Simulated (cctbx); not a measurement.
# Interatomic vectors of AgBi12O20

Space group I23 (no. 197), a = 10.2480 Å, b = 10.2480 Å, c = 10.2480 Å, α = 90.00°, β = 90.00°, γ = 90.00°, content Bi24 Ag2 O40.

The data are simulated with cctbx, not measured: synchrotron X-rays, λ = 0.4959 Å, to d = 0.6 Å, 80 % of the full sphere, strongest reflection 40000 counts, noise from counting, a 3 % proportional error and a noise floor of 8 counts (s.d.); no absorption, some extinction.

Patterson synthesis from sharpened amplitudes, origin scaled to 1000:

```text
Patterson group I m -3
      u       v       w   height  length (A)
  0.000   0.000   0.000   1000.0     0.00
  0.000   0.185   0.329    212.1     3.87
  0.000   0.000   0.356    162.2     3.65
  0.144   0.313   0.168    140.7     3.93
  0.000   0.334   0.374     85.3     5.14
  0.000   0.033   0.077     34.4     0.86
  0.000   0.076   0.034     34.3     0.85
  0.048   0.048   0.048     31.6     0.85
  0.000   0.192   0.414     13.6     4.68
  0.054   0.109   0.080     13.5     1.49
  0.000   0.095   0.111     13.1     1.49
  0.036   0.021   0.140     12.7     1.49
  0.059   0.064   0.379     12.7     3.98
  0.039   0.319   0.068     12.6     3.37
```

Q: Assign the vectors.

A peak at u stands for all pairs with xi − xj = u, with weight Σ ZiZj against Σ Z² = 172314 at the origin. Peak heights follow these weights only roughly, since form factors, motion and series ripples differ, all vectors within 0.55 Å of a peak are counted as merged into it though the farther ones add only part of their weight, and F(000) is left out, which lowers the whole map:

| u | v | w | shortest length (Å) | height | 1000 ΣZiZj/ΣZ² | pairs in the cell |
| --- | --- | --- | --- | --- | --- | --- |
| 0.000 | 0.185 | 0.329 | 3.87 | 212 | 410 | 8 × Bi–Bi, 4 × Bi–Ag |
| 0.000 | 0.000 | 0.356 | 3.65 | 162 | 320 | 8 × Bi–Bi |
| 0.144 | 0.313 | 0.168 | 3.93 | 141 | 168 | 4 × Bi–Bi, 2 × Bi–O |
| 0.000 | 0.334 | 0.374 | 5.14 | 85 | 81 | 2 × Bi–Bi, 4 × O–O |

The table stops at ten peaks or at a height of 45, below which ripples compete. In the model behind the data Bi, the heaviest element, has 1 independent site: (0.6873, 0.9928, 0.1683), up to an allowed shift of origin; the Bi–Bi vectors are differences of these positions and their symmetry mates. The whole model:

```csv
atom,mult.,x,y,z,Ueq (Å²)
Bi1,24,0.6873,0.9928,0.1683,0.0124
Ag1,2,0,0,0,0.0077
O1,24,0.6349,0.2536,0.0156,0.0280
O2,8,0.3830,0.3830,0.3830,0.0284
O3,8,0.3066,0.3066,0.6934,0.0244
```

This is a model crystal, built by substitution and not relaxed, with assumed displacement parameters.

Run time: 0.46 s on 1 thread of Arm Neoverse N1, shared host (cctbx, Patterson map, AgBi12O20).

[Logs are printed without paths, hosts, clocks, repeated set-up lines and the standing remarks that a program may print on its own settings, such as how far it seeks lower states.]
